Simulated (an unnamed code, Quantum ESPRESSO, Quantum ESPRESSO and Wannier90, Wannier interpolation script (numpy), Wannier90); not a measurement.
# free-standing triangular Os monolayer, spacing 2.603 A: intrinsic Hall effects

How large a transverse current does the Berry curvature of free-standing triangular Os monolayer, spacing 2.603 A drive, and how does it follow the filling?

Calculated with Quantum ESPRESSO and Wannier90; PBE, plane waves, spinors with spin–orbit coupling; Wannier interpolation.

This is a report of a sequence of runs, with most program output left out.

## Step 1: The structure

The cell holds 1 atom: 1 Os. Its edges and angles: a = 2.603 Å, b = 2.603 Å, c = 14.000 Å, α = 90.0°, β = 90.0°, γ = 120.0°. model lattice. Vacuum lies along c.

Structure file:

```cif
data_structure
_symmetry_space_group_name_H-M 'P 1'
_symmetry_Int_Tables_number 1
_cell_length_a 2.6030
_cell_length_b 2.6030
_cell_length_c 14.0000
_cell_angle_alpha 90.000
_cell_angle_beta 90.000
_cell_angle_gamma 120.000
_cell_volume 82.15
loop_
_atom_site_label
_atom_site_type_symbol
_atom_site_fract_x
_atom_site_fract_y
_atom_site_fract_z
_atom_site_occupancy
Os1 Os 0.00000 0.00000 0.50000 1
```

 

## Step 2: SCF on spinors

Anomalous and spin Hall currents need spin–orbit coupling here, so the states are spinors from the start. The run fixes the density and the energy scale for the windows of the Wannier step. With the coupling on, the direction of the moments lowers the symmetry and decides which components may be finite.

Starting order: parallel moments, majority spin along (0.00, 0.00, 1.00).

scf.in reads:

```
&control
  calculation = 'scf', prefix = 'w', outdir = './tmp', pseudo_dir = './pseudo'
/
&system
  ibrav = 0, nat = 1, ntyp = 1
  ecutwfc = 63
  occupations = 'smearing', smearing = 'fd', degauss = 0.003675
  nbnd = 29
  noncolin = .true., lspinorb = .true.
  starting_magnetization(1) = 0.094, angle1(1) = 0.0000, angle2(1) = 0.0000
/
&electrons
  conv_thr = 1e-09, mixing_beta = 0.4, mixing_mode = 'plain', electron_maxstep = 100
/
CELL_PARAMETERS angstrom
 2.60300000 0.00000000 0.00000000
 -1.30150000 2.25426400 0.00000000
 0.00000000 0.00000000 14.00000000
ATOMIC_SPECIES
 Os 1.0 Os.upf
ATOMIC_POSITIONS crystal
 Os 0.00000000 0.00000000 0.50000000
K_POINTS automatic
 9 9 1 0 0 0
```

Launch:

```console
$ OMP_NUM_THREADS=1 mpirun -n 2 pw.x -nk 2 -in scf.in > scf.out
```

Elapsed: 29 s, on 2 MPI ranks of Arm Neoverse V2, shared host; 58 s of CPU time.

Read from the output:

```
Fermi energy           : -0.5761 eV
magnetization          : 0, 0, 0.69 μB
absolute magnetization : 0.7 μB
```

Spin moment in the sphere by atom:

| atom | x (μB) | y (μB) | z (μB) | size |
| --- | --- | --- | --- | --- |
| Os1 | 0.000 | 0.000 | 0.529 | 0.529 |

The run ends ferromagnetic, in the typed pattern.

## Step 3: States along a path

A path that lies mostly off the mesh serves as the test of the interpolation.

bands.in reads:

```
&control
  calculation = 'bands', prefix = 'w', outdir = './tmp', pseudo_dir = './pseudo', verbosity = 'low'
/
&system
  ibrav = 0, nat = 1, ntyp = 1
  ecutwfc = 63
  occupations = 'smearing', smearing = 'fd', degauss = 0.003675
  nbnd = 29
  noncolin = .true., lspinorb = .true.
  starting_magnetization(1) = 0.094, angle1(1) = 0.0000, angle2(1) = 0.0000
/
&electrons
  conv_thr = 1e-09, mixing_beta = 0.4, mixing_mode = 'plain', electron_maxstep = 100, diago_full_acc = .true.
/
CELL_PARAMETERS angstrom
 2.60300000 0.00000000 0.00000000
 -1.30150000 2.25426400 0.00000000
 0.00000000 0.00000000 14.00000000
ATOMIC_SPECIES
 Os 1.0 Os.upf
ATOMIC_POSITIONS crystal
 Os 0.00000000 0.00000000 0.50000000
K_POINTS crystal_b
4
 0.00000000 0.00000000 0.00000000 10
 0.50000001 -0.00000001 0.00000000 10
 0.33333334 0.33333331 0.00000000 10
 0.00000000 0.00000000 0.00000000 10
```

Launch:

```console
$ OMP_NUM_THREADS=1 mpirun -n 2 pw.x -nk 2 -in bands.in > bands.out
```

Wall time 40 s (2 MPI ranks).

## Step 4: States on the Wannier mesh

This interface needs every point of a uniform mesh, without symmetry, and many empty states for the outer window.

nscf.in reads:

```
&control
  calculation = 'nscf', prefix = 'w', outdir = './tmp', pseudo_dir = './pseudo', verbosity = 'low'
/
&system
  ibrav = 0, nat = 1, ntyp = 1
  ecutwfc = 63
  occupations = 'smearing', smearing = 'fd', degauss = 0.003675
  nbnd = 89
  noncolin = .true., lspinorb = .true.
  starting_magnetization(1) = 0.094, angle1(1) = 0.0000, angle2(1) = 0.0000
  nosym = .true., noinv = .true.
/
&electrons
  conv_thr = 1e-09, mixing_beta = 0.4, mixing_mode = 'plain', electron_maxstep = 100, diago_full_acc = .true.
/
CELL_PARAMETERS angstrom
 2.60300000 0.00000000 0.00000000
 -1.30150000 2.25426400 0.00000000
 0.00000000 0.00000000 14.00000000
ATOMIC_SPECIES
 Os 1.0 Os.upf
ATOMIC_POSITIONS crystal
 Os 0.00000000 0.00000000 0.50000000
K_POINTS crystal
36
 0.0000000000 0.0000000000 0.0000000000 0.02777778
 0.0000000000 0.1666666667 0.0000000000 0.02777778
 0.0000000000 0.3333333333 0.0000000000 0.02777778
 ... (the rest of the uniform mesh)
```

Launch:

```console
$ OMP_NUM_THREADS=1 mpirun -n 2 pw.x -nk 2 -in nscf.in > nscf.out
```

Elapsed: 3.5 min, on 2 MPI ranks.

## Step 5: The interface to Wannier90

Overlaps between neighbouring points give spreads and the position operator; the spin matrices serve the spin current.

pw2wan.in reads:

```
&inputpp
  outdir = './tmp', prefix = 'w', seedname = 'w'
  write_mmn = .true., write_amn = .true., write_spn = .true., spn_formatted = .true.
/
```

Launch:

```console
$ OMP_NUM_THREADS=1 mpirun -n 2 pw2wannier90.x -in pw2wan.in > pw2wannier90.out
```

Wall time 31 s (2 MPI ranks); 63 s of CPU time.

## Step 6: Wannier90

The subspace is chosen for smoothness across the zone with the frozen states kept; with no localisation steps the functions are the projections of the trial orbitals on that subspace.

w.win reads:

```
num_wann = 18
num_bands = 81
exclude_bands = 1-8
dis_win_max = 32.37
dis_froz_max = 2.42
dis_num_iter = 100
dis_conv_tol = 1e-7
dis_mix_ratio = 0.8
num_iter = 0
conv_tol = 1e-6
conv_window = 4
num_print_cycles = 50
guiding_centres = true
spinors = true
spn_formatted = true
write_u_matrices = true
begin projections
f=0.000000,0.000000,0.500000:s;p;d
end projections
begin unit_cell_cart
ang
 2.60300000 0.00000000 0.00000000
 -1.30150000 2.25426400 0.00000000
 0.00000000 0.00000000 14.00000000
end unit_cell_cart
begin atoms_frac
Os 0.00000000 0.00000000 0.50000000
end atoms_frac
mp_grid = 6 6 1
begin kpoints
 0.0000000000 0.0000000000 0.0000000000
 0.0000000000 0.1666666667 0.0000000000
 0.0000000000 0.3333333333 0.0000000000
 ... (the rest of the uniform mesh)
end kpoints
```

Launch:

```console
$ OMP_NUM_THREADS=1 mpirun -n 2 wannier90.x w > wannier90.out
```

Wannier90's subspace iteration was stopped at its cap, which is common practice; the check of the interpolation is the first test of the model.

Read from the output:

- gauge-invariant spread: 17.27 Å²
- diagonal spread: 8.80e-4 Å²
- off-diagonal spread: 11.38 Å²
- total spread: 28.65 Å²

## Step 7: Check of the interpolation

Before any sum the model is held against the path.

w.win reads:

```
(the same file with)
geninterp = true
```

Launch:

```console
$ OMP_NUM_THREADS=1 postw90.x w > geninterp.out
```

Wannier model against the run's bands. Electronic bands along the path, in eV, zero at the Fermi level; # counts the bands kept:

| point | #5 | #6 | #7 | #8 | #9 | #10 | #11 | #12 |
| --- | --- | --- | --- | --- | --- | --- | --- | --- |
| Γ | -2.19 | -1.96 | -1.50 | -1.26 | 0.79 | 1.06 | 1.46 | 1.88 |
| halfway | -2.30 | -2.08 | -1.50 | -0.81 | 0.47 | 0.67 | 1.26 | 1.61 |
| M | -0.40 | 0.20 | 0.96 | 1.03 | 2.88 | 2.98 | 4.07 | 4.35 |
| halfway | -0.76 | -0.56 | -0.08 | 0.23 | 0.26 | 0.82 | 7.28 | 7.49 |
| K | -2.27 | -2.23 | -1.88 | -1.66 | -0.05 | 0.91 | 8.23 | 8.52 |
| halfway | -2.60 | -2.28 | -1.35 | -0.60 | 0.66 | 1.00 | 1.87 | 2.11 |
| Γ | -2.19 | -1.96 | -1.50 | -1.26 | 0.79 | 1.06 | 1.46 | 1.88 |

The same for DFT:

| point | #5 | #6 | #7 | #8 | #9 | #10 | #11 | #12 |
| --- | --- | --- | --- | --- | --- | --- | --- | --- |
| Γ | -2.19 | -1.96 | -1.50 | -1.26 | 0.79 | 1.06 | 1.46 | 1.88 |
| M | -0.40 | 0.20 | 0.96 | 1.03 | 2.88 | 2.98 | 4.06 | 4.35 |
| K | -2.27 | -2.23 | -1.88 | -1.66 | -0.05 | 0.91 | 8.13 | 8.43 |
| Γ | -2.19 | -1.96 | -1.50 | -1.26 | 0.79 | 1.06 | 1.46 | 1.88 |

Numbers from this step:

| Item | Value |
| --- | --- |
| miss along the path near the Fermi energy, r.m.s. | 0.0287 eV |
| miss along the path near the Fermi energy, largest | 0.1276 eV |

## Step 8: Hall conductivity by postw90

postw90 sums the same curvature point by point at zero temperature, here on a coarse mesh as a check of size and sign.

w.win reads:

```
(the same file with)
berry = true
berry_task = ahc
berry_kmesh = 72 72 1
fermi_energy_min = -1.5761
fermi_energy_max = 0.4239
fermi_energy_step = 0.1
```

Launch:

```console
$ OMP_NUM_THREADS=1 mpirun -n 2 postw90.x w > ahc.out
```

T = 0 K, mesh [72, 72, 1]. The anomalous Hall conductivity, xy by shift of the Fermi energy, zero at the Fermi energy typed for the model:

| shift of the Fermi energy (eV) | anomalous Hall conductivity, xy (e²/h) |
| --- | --- |
| -1.000 | -1.42 |
| -0.900 | -0.372 |
| -0.800 | -0.664 |
| -0.700 | -0.417 |
| -0.600 | 1.02 |
| -0.500 | 1.85 |
| -0.400 | 2.03 |
| -0.300 | 1.82 |
| -0.200 | 2.55 |
| -0.100 | 2.23 |
| 0.000 | 0.705 |
| 0.100 | 0.177 |
| 0.200 | -0.734 |
| 0.300 | -0.787 |
| 0.400 | -0.742 |
| 0.500 | -0.703 |
| 0.600 | -0.778 |
| 0.700 | -0.6 |
| 0.800 | -0.985 |
| 0.900 | 0.207 |
| 1.000 | 1.42 |

The scan is centred on the Fermi energy typed for the model. At zero temperature and on this coarse mesh it is a rough check: at zero shift it gives 0.705 against 0.124 from the script's dense sum, whose Fermi energy is moved by +86 meV.

## Step 9: Berry-phase sums

Now the model is summed over the zone. Several meshes show the convergence; the finer ones use the symmetry of the state to skip equivalent points.

A script takes Wannier90's subspace and gauge as they are, with no iterations of its own, and reads the exact spin matrices. Pairs of states closer than 0.02 eV are damped in the spin and orbital sums (the key broadening serves the optics alone). Meshes are rounded to multiples of the Wannier mesh, and the results are averaged over the point group, which imposes its zeros and equalities. The cell holds 14.0 Å along the normal, vacuum included. Logs give S/cm of that cell; tables and results give the sheet's conductance, and components with a current or field along the normal have no meaning. The axis is that of the majority spin, which the programs print as a positive magnetization.

berry.in reads:

```
seed = w
model = wannier90
reduce_mesh = true
fermi_energy = -0.57612
temperature = 100
threads = 2
electrons = 8
moments = 0.000 -0.000 0.529
meshes = 72 72 1  156 156 1  234 234 1
outer_window = -8.53 32.37
frozen_window = -8.53 2.42
broadening = 0.2
plane = -0.5 -0.5 -0.0  1 0 0  0 1 0
plane_points = 61
node_window = 0.2
node_mesh = 14
```

Launch:

```console
$ python berry.py berry.in
```

The job ended after 5.2 s (2 threads; peak memory 0.2 GiB; 8.5 s of CPU time).

Counting electrons on the dense mesh moves the Fermi energy by +86 meV from the typed one; the mesh and smearing of the self-consistent run and the miss of the model all enter. All sums of the script use the moved value.

The model follows the run's bands within 1.5 eV of the Fermi energy to 29 meV r.m.s. and 128 meV at worst, inside the 50 and 400 meV that were set as limits.

On the meshes from coarse to fine the Hall conductance at 100 K reads -0.020, 0.096 and 0.124 e²/h. The last step changes it by about 23 %, so the sum is not converged.

On the meshes from coarse to fine the spin Hall component z:xy at 100 K reads 0.689, 0.736 and 0.752 (hbar/e) e²/h. The last step changes it by about 2 %, so at the Fermi energy the sum has settled for this model.

T = 100 K, mesh [234, 234, 1]. The anomalous Hall conductivity, xy by shift of the Fermi energy, zero at the neutral filling:

| shift of the Fermi energy (eV) | anomalous Hall conductivity, xy (e²/h) |
| --- | --- |
| -1.50 | -0.647 |
| -1.40 | -0.984 |
| -1.35 | -1.13 |
| -1.25 | -1.41 |
| -1.20 | -1.65 |
| -1.10 | -1.85 |
| -1.00 | -1.95 |
| -0.95 | -1.20 |
| -0.85 | -0.152 |
| -0.75 | -0.01 |
| -0.70 | 0.897 |
| -0.60 | 1.80 |
| -0.55 | 2.01 |
| -0.45 | 2.02 |
| -0.35 | 1.94 |
| -0.30 | 2.19 |
| -0.20 | 2.67 |
| -0.10 | 1.43 |
| -0.05 | 0.671 |
| 0.00 | 0.124 |
| 0.05 | -0.211 |
| 0.10 | -0.475 |
| 0.20 | -0.742 |
| 0.30 | -0.787 |
| 0.35 | -0.733 |
| 0.45 | -0.691 |
| 0.55 | -0.799 |
| 0.60 | -0.853 |
| 0.70 | -0.554 |
| 0.75 | -0.977 |
| 0.85 | 1.02 |
| 0.95 | 1.1 |
| 1.00 | 0.208 |
| 1.10 | -1.22 |
| 1.20 | -1.76 |
| 1.25 | -1.86 |
| 1.35 | -1.21 |
| 1.40 | -0.996 |
| 1.50 | -0.942 |

T = 100 K, mesh [234, 234, 1]. The spin Hall conductivity, z:xy by shift of the Fermi energy, zero at the neutral filling:

shift of the Fermi energy (eV), spin Hall conductivity, z:xy ((hbar/e) e²/h) and a bar from the least value:
```
    -1.50      -0.80 
    -1.40      -0.66 ##
    -1.35      -0.59 ###
    -1.25      -0.32 ######
    -1.20      -0.13 ########
    -1.10       0.21 ############
    -1.00       0.48 ################
    -0.95       0.39 ##############
    -0.85       0.18 ############
    -0.75       0.04 ##########
    -0.70       0.08 ###########
    -0.60       0.19 ############
    -0.55       0.27 #############
    -0.45       0.53 ################
    -0.35       0.92 #####################
    -0.30       1.19 ########################
    -0.20       1.68 ##############################
    -0.10       1.29 #########################
    -0.05       0.98 ######################
     0.00       0.75 ###################
     0.05       0.61 #################
     0.10       0.49 ################
     0.20       0.38 ##############
     0.30       0.27 #############
     0.35       0.21 ############
     0.45       0.07 ###########
     0.55      -0.11 ########
     0.60      -0.21 #######
     0.70      -0.28 ######
     0.75      -0.56 ###
     0.85      -0.34 ######
     0.95      -0.12 ########
     1.00       0.01 ##########
     1.10      -0.03 #########
     1.20      -0.01 #########
     1.25       0.00 ##########
     1.35      -0.01 ##########
     1.40       0.01 ##########
     1.50       0.19 ############
```

Sign(Ω) log10(1 + |Ω|/Å²), Ω along z of the filled states over k along [1.0, 0.0, 0.0] and k along [0.0, 1.0, 0.0].

Ten even steps from '_' (-0.95) to '@' (0.78), each cell a mean:
```
++++****====**####++--++##++++++++**--__++******++..--**++++
++++++**::@@%%######%%%%====++++++**--++++++++++++++==++++**
****++==__%%%%@@@@@@@@@@##----==++##==--==++++++++++++**::==
--**--::######################++::==**..==++++++++++++++==..
****@@%%####******************####%%@@##++**++++++++++++++**
****@@@@##************************##%%@@##****++++++++++++**
****@@@@%%********++++++++++++******##%%@@%%******++==++++**
--**@@@@%%******++++++++++++++++++******%%@@@@##==..--##::..
++**@@%%##******++++++++++++++++++++******##%%@@@@==========
****::**##******++++++++++++++++++++++********##%%..********
++++++..####****++++++++++++++++++++++++++******##::==++++++
++++++==::##******++++++++++++++++++++++++++****####..++++++
********..%%##********++++++++++++++++++++++******##**::****
==========@@@@%%##******++++++++++++++++++++******##%%@@**++
..::##--..==##@@@@%%******++++++++++++++++++******%%@@@@**--
**++++==++******%%@@%%##******++++++++++++********%%@@@@****
**++++++++++++****##@@%%##************************##@@@@****
**++++++++++++++**++##@@%%####******************####%%@@****
..==++++++++++++++==..**==::++######################::--**--
==::**++++++++++++==--==##++==----##@@@@@@@@@@%%%%__==++****
**++++==++++++++++++++--**++++++====%%%%######%%@@::**++++++
++++**--..++******++__--**++++++++##++--++####**====****++++
```
Columns: k along [1.0, 0.0, 0.0] from -0.5 to 0.5; rows upwards: k along [0.0, 1.0, 0.0] from -0.5 to 0.5.

## Step 10: Outcome

| Quantity | Value |
| --- | --- |
| state | ferromagnetic |
| anomalous Hall conductivity at 100 K, σ_xy | 0.124 e²/h |
| anomalous Nernst conductivity at 100 K | 0.87 nA/K, in doubt |
| spin Hall conductivity z:xy (spin:current,field) at 100 K | 0.752 (hbar/e) e²/h |
| Wannier functions | 18, miss along the path 29 meV r.m.s. near the Fermi energy |

At 100 K the intrinsic Hall conductivity of the sheet is 0.124 e²/h (in doubt, see below). The spin Hall conductivity z:xy is 0.752 (hbar/e) e²/h. Within ±1.0 eV this spin Hall component is largest in size, about 1.7, with the Fermi energy shifted by -0.20 eV, and it changes sign in that range; away from zero shift the mesh wasn't checked. In doubt: the Hall value (not converged in the mesh) and the Nernst value (not converged in the mesh). A shift of the Fermi energy by ±0.1 eV moves the largest component between -0.475 and 1.43 e²/h, so doping, disorder or another functional can change it much. The curve is so steep there that the model's miss of 29 meV alone stands for about 0.25 e²/h. The curvature on the map reaches about 50 Å². In the results only the spin Hall component with the spin along the moments is given; where spin–orbit splittings are small, it also hangs on the damping of close pairs (0.02 eV here). Only the intrinsic part is computed; wherever there are carriers, scattering adds side-jump and skew parts of either sign. The typed magnetic state was kept; it was not shown to be the lowest, and a real sample may order otherwise. The atoms were not relaxed.

[Logs and program files are shortened in this print: banners, set-up blocks, solver, clock and traceback lines can be left out without a mark of their own.]

[Logs are printed without paths, hosts, clocks, repeated set-up lines and the standing remarks that a program may print on its own settings, such as how far it seeks lower states.]

[Hosts, paths, dates, database ids (printed as entryN), source tags and the programs' standing remarks are cut or masked in the printed files.]

[Where a cell is said to come from a database of computed structures, the database is the Materials Project.]

[Lattice constants of own cells that a recipe calls measured were typed without a cited source.]

[This study's Quantum ESPRESSO runs used version 7.5.]
